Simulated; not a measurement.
# Meshes and cutoff for the phonons of Rh (Fm-3m, 1 atom in the cell), part 2 of 3

Aim: how dense must the meshes and how high the cutoff be for the phonons of Rh (Fm-3m, 1 atom in the cell)?

DFT PBEsol, scalar-relativistic, plane waves, PAW.

So far, highest frequency on the path or at a solved wavevector (cm⁻¹): step 3 (response at finite wavevector) 250; step 4 (q mesh 2×2×2) 250. The relaxed cell has a = 3.780 Å (conventional setting).

The database entry behind the starting cell differs from later determinations by our own check (an axis about 0.2 % short against later determinations), so it need not match the best structure at ambient conditions.

**8. Another k mesh, k-mesh 6×6×6, q mesh 2×2×2**

The k mesh is changed to 6×6×6 on a small fixed q mesh, to find the coarsest that serves.

File input.yaml:

```yaml
crystal:
  lattice:
    - [0.0, 1.8898314674, 1.8898314674]
    - [1.8898314674, 0.0, 1.8898314674]
    - [1.8898314674, 1.8898314674, 0.0]
  atoms:
    - { symbol: Rh, position: [0.0, 0.0, 0.0] }
kpoints:
  mp_grid: { grid: [6, 6, 6] }
hamiltonian:
  xc: pbesol
scf:
  occupations: { method: methfessel_paxton, width: 0.15 }
output:
  eigenvalues: true
phonons:
  method: dfpt
  qmesh: [2, 2, 2]
  temperatures: { t_max: 1000, t_step: 50 }
  qpath:
    path:
      - [[0.0, 0.0, 0.0], [0.5, 0.0, 0.5], [0.625, 0.25, 0.625]]
      - [[0.375, 0.375, 0.75], [0.0, 0.0, 0.0], [0.5, 0.5, 0.5], [0.5, 0.25, 0.75], [0.5, 0.0, 0.5]]
    npoints: 10
```

Launch:

```sh
$ dft run input.yaml --threads 4 --pin off --max-ram 7168MiB --backend cpu --events-out ev --progress --plain --runs-dir out
```

Numbers of over 12 decimals in the logs are rounded to 6 here.

The program printed:

```text
[...]
Crystal: 1 atoms, lattice volume = 13.499 Å³
Basis set: ecut = 420 eV, 259 PW (Γ), exchange–correlation on 36×36×36 points (8 copies of the dense FFT grid, shifted against one another)
Bands: 13, of which v1, the nominal top of the filled ones, is band 9 counted from 1 (8 counted from 0)
Symmetry: 48 space group operations
k-points: 16 of 216
[...]
SCF iter   1: F=—  HF=-6338.665689 eV  |F-HF|=—  |Δ(HF+E_count)|=         —  Δρ=1.44e-2  dr2=1.32e-2  ethr=1.77e-3  ⟨swp⟩=4.7  Hψ=1110  notcnv=0
[...]
SCF iter   7: F=-6338.661630 eV  HF=-6338.661630 eV  |F-HF|=0.00e0  |Δ(HF+E_count)|=  1.18e-11  S|Δr|=    0.00e0  Δρ=3.50e-7  dr2=2.78e-12  ethr=1.00e-12  ⟨swp⟩=6.2  Hψ=962  notcnv=0
SCF 1 converged in 7 iterations: F = -6338.661630 eV  dr2 = 2.78e-12
[...]
SCF converged after 7 iterations
[...]
Free energy (F): -6338.661630 eV
[...]
Internal energy: -6338.660496 eV  (E = F + TS)
E sigma→0 (E₀):  -6338.661347 eV
Entropy (-TS):   -0.001134 eV (-1.134 meV/atom)
Fermi energy:    22.587012 eV
[...]
--- Band table (eV; the first three rows and the last of 16) ---
  k-point 0: bands = [... 5 lower, 19.5894, 19.5894, 19.5894, 21.7493, 21.7493, 38.4983, 43.9020, 43.9020]
  k-point 1: bands = [... 5 lower, 19.2467, 19.9198, 19.9198, 21.6397, 21.6397, 39.7927, 40.3075, 45.4747]
  k-point 2: bands = [... 5 lower, 19.7747, 19.7747, 20.6788, 22.5325, 22.5325, 35.2750, 39.2827, 46.2060]
  k-point 15: bands = [... 5 lower, 17.6323, 20.4535, 22.0702, 23.8078, 30.0835, 34.3098, 34.4399, 35.6562]
[...]
ASR residual: 7.912e-6 → 0.000e0 eV/Å²; symmetrization residual: 3.335e-12 eV/Å²
  ASR residual per site (eV/Å²): 7.91e-6
  Γ frequencies (cm⁻¹): 0.00 0.00 0.00
--- Phonons (arbitrary-q DFPT): 3 irreducible q on the 2×2×2 mesh ---
[...]
interpolated dispersion: 62 rows × 3 modes
[...]
```

Run time: 1.4 s. Hardware: 4 threads of Arm Neoverse V2, shared host; peak memory 0.32 GiB; 4.2 s of CPU time.

The run finished; it serves as a test, and its numbers are not taken as the result.

**9. Another k mesh, k-mesh 10×10×10, q mesh 2×2×2**

The k mesh is changed to 10×10×10 on a small fixed q mesh, to find the coarsest that serves.

input.yaml: that of step 8 with these lines changed.

```diff
@@ -8,3 +8,3 @@
 kpoints:
-  mp_grid: { grid: [6, 6, 6] }
+  mp_grid: { grid: [10, 10, 10] }
 hamiltonian:
```

The program printed:

```text
[...]
Crystal: 1 atoms, lattice volume = 13.499 Å³
Basis set: ecut = 420 eV, 259 PW (Γ), exchange–correlation on 36×36×36 points (8 copies of the dense FFT grid, shifted against one another)
Bands: 13, of which v1, the nominal top of the filled ones, is band 9 counted from 1 (8 counted from 0)
Symmetry: 48 space group operations
k-points: 47 of 1000
[...]
SCF iter   1: F=—  HF=-6338.757624 eV  |F-HF|=—  |Δ(HF+E_count)|=         —  Δρ=9.82e-3  dr2=1.04e-2  ethr=1.77e-3  ⟨swp⟩=4.7  Hψ=3313  notcnv=0
[...]
SCF iter   7: F=-6338.754435 eV  HF=-6338.754435 eV  |F-HF|=1.82e-12  |Δ(HF+E_count)|=  3.09e-11  S|Δr|=    0.00e0  Δρ=2.76e-7  dr2=4.08e-12  ethr=1.00e-12  ⟨swp⟩=5.0  Hψ=2722  notcnv=0
SCF 1 converged in 7 iterations: F = -6338.754435 eV  dr2 = 4.08e-12
[...]
SCF converged after 7 iterations
[...]
Free energy (F): -6338.754435 eV
[...]
Internal energy: -6338.753686 eV  (E = F + TS)
E sigma→0 (E₀):  -6338.754248 eV
Entropy (-TS):   -0.000749 eV (-0.749 meV/atom)
Fermi energy:    22.816746 eV
[...]
--- Band table (eV; the first three rows and the last of 47) ---
  k-point 0: bands = [... 5 lower, 19.5819, 19.5819, 19.5819, 21.7590, 21.7590, 38.4838, 43.9115, 43.9115]
  k-point 1: bands = [... 5 lower, 19.4124, 19.7342, 19.7342, 21.6800, 21.6800, 39.0520, 42.1672, 44.5026]
  k-point 2: bands = [... 5 lower, 19.2251, 19.9672, 19.9672, 21.7039, 21.7039, 39.3192, 40.1047, 46.1015]
  k-point 46: bands = [... 5 lower, 18.0554, 19.7577, 21.7518, 23.7999, 31.0614, 33.7231, 34.1697, 35.6055]
[...]
ASR residual: 1.611e-4 → 0.000e0 eV/Å²; symmetrization residual: 1.516e-12 eV/Å²
  ASR residual per site (eV/Å²): 1.61e-4
  Γ frequencies (cm⁻¹): 0.00 0.00 0.00
--- Phonons (arbitrary-q DFPT): 3 irreducible q on the 2×2×2 mesh ---
[...]
interpolated dispersion: 62 rows × 3 modes
[...]
```

Elapsed: 3.5 s, on 4 threads; peak memory 0.46 GiB; 12 s of CPU time.

The run finished; it serves as a test, and its numbers are not taken as the result.

**10. Another k mesh, k-mesh 16×16×16, q mesh 2×2×2**

The k mesh is changed to 16×16×16 on a small fixed q mesh, to find the coarsest that serves.

input.yaml: that of step 9 with these lines changed.

```diff
@@ -8,3 +8,3 @@
 kpoints:
-  mp_grid: { grid: [10, 10, 10] }
+  mp_grid: { grid: [16, 16, 16] }
 hamiltonian:
```

The program printed:

```text
[...]
Crystal: 1 atoms, lattice volume = 13.499 Å³
Basis set: ecut = 420 eV, 259 PW (Γ), exchange–correlation on 36×36×36 points (8 copies of the dense FFT grid, shifted against one another)
Bands: 13, of which v1, the nominal top of the filled ones, is band 9 counted from 1 (8 counted from 0)
Symmetry: 48 space group operations
k-points: 145 of 4096
[...]
k-point 144: bands = [... 5 lower, 18.8388, 18.8388, 21.5310, 23.8076, 32.4703, 32.4703, 34.0908, 35.5687]
[...]
ASR residual: 1.696e-4 → 0.000e0 eV/Å²; symmetrization residual: 6.474e-13 eV/Å²
  ASR residual per site (eV/Å²): 1.70e-4
  Γ frequencies (cm⁻¹): 0.00 0.00 0.00
--- Phonons (arbitrary-q DFPT): 3 irreducible q on the 2×2×2 mesh ---
[...]
interpolated dispersion: 62 rows × 3 modes
[...]
[key lines of the parts left out:]
SCF converged after 7 iterations
Free energy (F): -6338.744778 eV
Fermi energy:    22.767649 eV
```

Run time: 11 s. Hardware: 4 threads; peak memory 0.74 GiB; 40 s of CPU time.

Against step 4 (now k-mesh 16×16×16), the lowest mode on the q mesh (acoustic modes at Γ apart) goes from 145 cm⁻¹ to 141 cm⁻¹ and the mean frequency goes from 179 cm⁻¹ to 177 cm⁻¹.

**11. Another k mesh, q mesh 2×2×2**

The k mesh is changed to 20×20×20 on a small fixed q mesh, to find the coarsest that serves.

input.yaml: that of step 10 with these lines changed.

```diff
@@ -8,3 +8,3 @@
 kpoints:
-  mp_grid: { grid: [16, 16, 16] }
+  mp_grid: { grid: [20, 20, 20] }
 hamiltonian:
```

The program printed:

```text
[...]
Crystal: 1 atoms, lattice volume = 13.499 Å³
Basis set: ecut = 420 eV, 259 PW (Γ), exchange–correlation on 36×36×36 points (8 copies of the dense FFT grid, shifted against one another)
Bands: 13, of which v1, the nominal top of the filled ones, is band 9 counted from 1 (8 counted from 0)
Symmetry: 48 space group operations
k-points: 256 of 8000
[...]
k-point 255: bands = [... 5 lower, 18.8377, 18.8377, 21.5303, 23.8060, 32.4697, 32.4697, 34.0904, 35.5686]
[...]
ASR residual: 1.655e-4 → 0.000e0 eV/Å²; symmetrization residual: 3.486e-12 eV/Å²
  ASR residual per site (eV/Å²): 1.66e-4
  Γ frequencies (cm⁻¹): 0.00 0.00 0.00
--- Phonons (arbitrary-q DFPT): 3 irreducible q on the 2×2×2 mesh ---
[...]
interpolated dispersion: 62 rows × 3 modes
[...]
[key lines of the parts left out:]
SCF converged after 7 iterations
Free energy (F): -6338.746683 eV
Fermi energy:    22.779576 eV
```

The job ended after 20 s (4 threads; peak memory 1.2 GiB).

Against step 10 (now k-mesh 20×20×20), the lowest mode on the q mesh (acoustic modes at Γ apart) goes from 141 cm⁻¹ to 145 cm⁻¹ and the mean frequency goes from 177 cm⁻¹ to 179 cm⁻¹.

**12. Another k mesh, k-mesh 30×30×30, q mesh 2×2×2**

The k mesh is changed to 30×30×30 on a small fixed q mesh, to find the coarsest that serves.

input.yaml: that of step 11 with these lines changed.

```diff
@@ -8,3 +8,3 @@
 kpoints:
-  mp_grid: { grid: [20, 20, 20] }
+  mp_grid: { grid: [30, 30, 30] }
 hamiltonian:
```

The program printed:

```text
[...]
Crystal: 1 atoms, lattice volume = 13.499 Å³
Basis set: ecut = 420 eV, 259 PW (Γ), exchange–correlation on 36×36×36 points (8 copies of the dense FFT grid, shifted against one another)
Bands: 13, of which v1, the nominal top of the filled ones, is band 9 counted from 1 (8 counted from 0)
Symmetry: 48 space group operations
k-points: 752 of 27000
[...]
k-point 751: bands = [... 5 lower, 18.5588, 19.1278, 21.5529, 23.8019, 32.0124, 32.9074, 34.0979, 35.5704]
[...]
ASR residual: 1.785e-4 → 0.000e0 eV/Å²; symmetrization residual: 4.547e-13 eV/Å²
  ASR residual per site (eV/Å²): 1.78e-4
  Γ frequencies (cm⁻¹): 0.00 0.00 0.00
--- Phonons (arbitrary-q DFPT): 3 irreducible q on the 2×2×2 mesh ---
[...]
interpolated dispersion: 62 rows × 3 modes
[...]
[key lines of the parts left out:]
SCF converged after 7 iterations
Free energy (F): -6338.746270 eV
Fermi energy:    22.770659 eV
```

Run time: 65 s. Hardware: 4 threads; peak memory 3.1 GiB.

**13. The series together**

Times are for 4 threads of Arm Neoverse V2, shared host. The series side by side:

```csv
no.,k-mesh,lowest mode on the q mesh (acoustic modes at Γ apart) (cm⁻¹),highest frequency on the path or at a solved wavevector (cm⁻¹),time,memory (GiB)
1,16×16×16,140.6,251.7,11 s,0.74
2,20×20×20,144.8,250.0,20 s,1.2
3,30×30×30,143.5,250.7,65 s,3.1
```

The runs together. Phonon density of states against wavenumber; read off at these points; values in 1/cm⁻¹/cell:

```csv
wavenumber (cm⁻¹),16×16×16,20×20×20,30×30×30
5.0,1.0e-5,1.0e-5,1.0e-5
10.0,2.5e-5,2.5e-5,2.5e-5
15.0,5.0e-5,5.0e-5,5.0e-5
20.0,1.4e-4,1.3e-4,1.3e-4
25.0,2.1e-4,2.0e-4,2.0e-4
30.0,3.4e-4,3.1e-4,3.2e-4
35.0,4.6e-4,4.3e-4,4.3e-4
40.0,6.0e-4,5.6e-4,5.7e-4
45.0,7.6e-4,7.1e-4,7.2e-4
50.0,9.8e-4,9.0e-4,9.3e-4
55.0,0.00121,0.00113,0.00115
60.0,0.00146,0.00134,0.00138
65.0,0.00174,0.00162,0.00166
70.0,0.00207,0.00192,0.00196
75.0,0.00245,0.00226,0.00232
80.0,0.00286,0.00264,0.00271
85.0,0.00329,0.00305,0.00313
90.0,0.00385,0.00353,0.00363
95.0,0.00443,0.00409,0.0042
100.0,0.0051,0.00468,0.00482
105.0,0.00585,0.00538,0.00555
110.0,0.00674,0.00615,0.00636
115.0,0.00778,0.00711,0.00736
120.0,0.00899,0.00814,0.00846
125.0,0.0104,0.00943,0.0098
130.0,0.0123,0.0110,0.0115
135.0,0.0149,0.0130,0.0136
140.0,0.0197,0.0158,0.0169
145.0,0.0225,0.0217,0.0230
150.0,0.0232,0.0233,0.0237
155.0,0.0239,0.0241,0.0245
160.0,0.0246,0.0249,0.0253
165.0,0.0254,0.0257,0.0261
170.0,0.0261,0.0265,0.0269
175.0,0.0268,0.0273,0.0277
180.0,0.0276,0.0282,0.0286
185.0,0.0283,0.0290,0.0294
189.0,0.0290,0.0298,0.0301
190.0,0.0289,0.0300,0.0284
191.0,0.0288,0.0301,0.0267
195.0,0.0196,0.0193,0.0192
200.0,0.0194,0.0192,0.0190
205.0,0.0186,0.0190,0.0184
210.0,0.0172,0.0182,0.0175
215.0,0.0120,0.0165,0.0155
220.0,0.0187,0.0119,0.0136
225.0,0.0503,0.0293,0.0364
227.0,0.0509,0.0399,0.0428
229.0,0.0353,0.0421,0.0450
230.0,0.0307,0.0437,0.0438
231.0,0.026,0.0453,0.0426
235.0,0.0163,0.0285,0.0240
240.0,0.0122,0.0151,0.0126
245.0,0.00841,0.00852,0.00829
250.0,0.00336,0.00146,0.00212
```

The runs together, line C_V. Table of C_V by temperature; values in J/mol-atom/K:

```csv
temperature (K),16×16×16,20×20×20,30×30×30
0,0,0,0
50,4.95,4.76,4.84
100,14.9,14.8,14.8
150,19.6,19.5,19.5
200,21.7,21.6,21.7
250,22.8,22.8,22.8
300,23.4,23.4,23.4
350,23.8,23.8,23.8
400,24.1,24.1,24.1
450,24.3,24.2,24.2
500,24.4,24.4,24.4
550,24.5,24.5,24.5
600,24.6,24.5,24.5
650,24.6,24.6,24.6
700,24.7,24.6,24.6
750,24.7,24.7,24.7
800,24.7,24.7,24.7
850,24.7,24.7,24.7
900,24.8,24.8,24.8
950,24.8,24.8,24.8
1000,24.8,24.8,24.8
```

**14. Another cutoff, cutoff 170 eV, q mesh 2×2×2**

The cutoff is set to 170 eV on a small fixed q mesh.

input.yaml: that of step 12 with these lines changed.

```diff
@@ -8,3 +8,3 @@
 kpoints:
-  mp_grid: { grid: [30, 30, 30] }
+  mp_grid: { grid: [20, 20, 20] }
 hamiltonian:
@@ -24 +24,3 @@
     npoints: 10
+basis:
+  ecutwfc: 170
```

The program printed:

```text
Warning: basis.ecutwfc = 170 eV is below the records' recommended 420 eV, and the density's cutoff is lower with it unless basis.ecutrho_ratio is high enough to keep the records' density cutoff: compare with a run at a higher cutoff
[...]
Crystal: 1 atoms, lattice volume = 13.499 Å³
Basis set: ecut = 170 eV, 65 PW (Γ), exchange–correlation on 24×24×24 points (8 copies of the dense FFT grid, shifted against one another)
Bands: 13, of which v1, the nominal top of the filled ones, is band 9 counted from 1 (8 counted from 0)
Symmetry: 48 space group operations
k-points: 256 of 8000
[...]
SCF iter   1: F=—  HF=-6315.290627 eV  |F-HF|=—  |Δ(HF+E_count)|=         —  Δρ=3.71e-1  dr2=1.09e1  ethr=1.77e-3  ⟨swp⟩=4.8  Hψ=16253  notcnv=0
[...]
SCF iter   7: F=-6310.558424 eV  HF=-6310.558424 eV  |F-HF|=9.09e-13  |Δ(HF+E_count)|=   1.39e-9  S|Δr|=    0.00e0  Δρ=3.46e-7  dr2=7.67e-12  ethr=1.00e-12  ⟨swp⟩=3.7  Hψ=14381  notcnv=0
SCF 1 converged in 7 iterations: F = -6310.558424 eV  dr2 = 7.67e-12
[...]
SCF converged after 7 iterations
[...]
Free energy (F): -6310.558424 eV
[...]
Internal energy: -6310.558679 eV  (E = F + TS)
E sigma→0 (E₀):  -6310.558488 eV
Entropy (-TS):   0.000255 eV (0.255 meV/atom)
Fermi energy:    22.406986 eV
[...]
--- Band table (eV; the first three rows and the last of 256) ---
  k-point 0: bands = [... 5 lower, 20.2002, 20.2002, 20.2002, 21.2022, 21.2022, 39.4209, 44.9029, 44.9029]
  k-point 1: bands = [... 5 lower, 20.1497, 20.2460, 20.2460, 22.2836, 22.2836, 39.5766, 44.5048, 45.4147]
  k-point 2: bands = [... 5 lower, 20.0118, 20.3650, 20.3650, 22.1937, 22.1937, 40.0177, 43.2562, 45.9248]
  k-point 255: bands = [... 5 lower, 19.0481, 19.0481, 21.9327, 22.8337, 34.0976, 34.3244, 34.3244, 38.1762]
[...]
ASR residual: 1.118e-4 → 0.000e0 eV/Å²; symmetrization residual: 3.790e-13 eV/Å²
  ASR residual per site (eV/Å²): 1.12e-4
  Γ frequencies (cm⁻¹): 0.00 0.00 0.00
--- Phonons (arbitrary-q DFPT): 3 irreducible q on the 2×2×2 mesh ---
[...]
interpolated dispersion: 62 rows × 3 modes
[...]
zero-point energy: 0.001334 eV/cell   skipped modes (ω ≤ 0): 1654, of them read as no rigid motion or as one in doubt: 1651 (2.710e0 modes/cell left out, lowest -397.43 cm⁻¹)   left out of the sums: 9.03e-1 of the cell's modes: C_V's classical limit lies that fraction below 3 k_B per atom; for a crystal, a wire or a layer, F and S can be off by more, and a phonons.interpolated_qmesh denser along its periods is the remedy for the sampling
```

Elapsed: 12 s, on 4 threads; peak memory 0.98 GiB.

The run finished; it serves as a test, and its numbers are not taken as the result.

**15. Another cutoff, cutoff 230 eV, q mesh 2×2×2**

The cutoff is set to 230 eV on a small fixed q mesh.

input.yaml: that of step 14 with these lines changed.

```diff
@@ -25,2 +25,2 @@
 basis:
-  ecutwfc: 170
+  ecutwfc: 230
```

The program printed:

```text
[...]
Crystal: 1 atoms, lattice volume = 13.499 Å³
Basis set: ecut = 230 eV, 113 PW (Γ), exchange–correlation on 30×30×30 points (8 copies of the dense FFT grid, shifted against one another)
Bands: 13, of which v1, the nominal top of the filled ones, is band 9 counted from 1 (8 counted from 0)
Symmetry: 48 space group operations
k-points: 256 of 8000
[...]
SCF iter   1: F=—  HF=-6335.205749 eV  |F-HF|=—  |Δ(HF+E_count)|=         —  Δρ=9.40e-2  dr2=5.68e-1  ethr=1.77e-3  ⟨swp⟩=4.9  Hψ=16051  notcnv=0
[...]
SCF iter   7: F=-6334.983163 eV  HF=-6334.983163 eV  |F-HF|=1.82e-12  |Δ(HF+E_count)|=  2.29e-10  S|Δr|=    0.00e0  Δρ=2.80e-7  dr2=4.63e-12  ethr=1.00e-12  ⟨swp⟩=4.1  Hψ=14733  notcnv=0
SCF 1 converged in 7 iterations: F = -6334.983163 eV  dr2 = 4.63e-12
[...]
SCF converged after 7 iterations
[...]
Free energy (F): -6334.983163 eV
[...]
Internal energy: -6334.983770 eV  (E = F + TS)
E sigma→0 (E₀):  -6334.983315 eV
Entropy (-TS):   0.000607 eV (0.607 meV/atom)
Fermi energy:    22.780326 eV
[...]
--- Band table (eV; the first three rows and the last of 256) ---
  k-point 0: bands = [... 5 lower, 19.5086, 19.5086, 19.5086, 21.6003, 21.6003, 38.7097, 44.2003, 44.2003]
  k-point 1: bands = [... 5 lower, 19.4663, 19.5500, 19.5500, 21.5807, 21.5807, 38.8552, 43.6355, 44.3468]
  k-point 2: bands = [... 5 lower, 19.3566, 19.6621, 19.6621, 21.5371, 21.5371, 39.2577, 42.4058, 44.7759]
  k-point 255: bands = [... 5 lower, 18.8717, 18.8717, 21.3753, 23.6853, 32.6406, 32.6406, 34.0708, 35.5830]
[...]
ASR residual: 2.072e-5 → 0.000e0 eV/Å²; symmetrization residual: 6.158e-14 eV/Å²
  ASR residual per site (eV/Å²): 2.07e-5
  Γ frequencies (cm⁻¹): 0.00 0.00 0.00
--- Phonons (arbitrary-q DFPT): 3 irreducible q on the 2×2×2 mesh ---
[...]
interpolated dispersion: 62 rows × 3 modes
[...]
```

Elapsed: 14 s, on 4 threads; peak memory 0.88 GiB.

The run finished; it serves as a test, and its numbers are not taken as the result.

(Part 2 of 3 ends here.)

[Logs are printed without paths, hosts, clocks, repeated set-up lines and the standing remarks that a program may print on its own settings, such as how far it seeks lower states.]

[Hosts, paths, dates, database ids (printed as entryN), source tags and the programs' standing remarks are cut or masked in the printed files.]
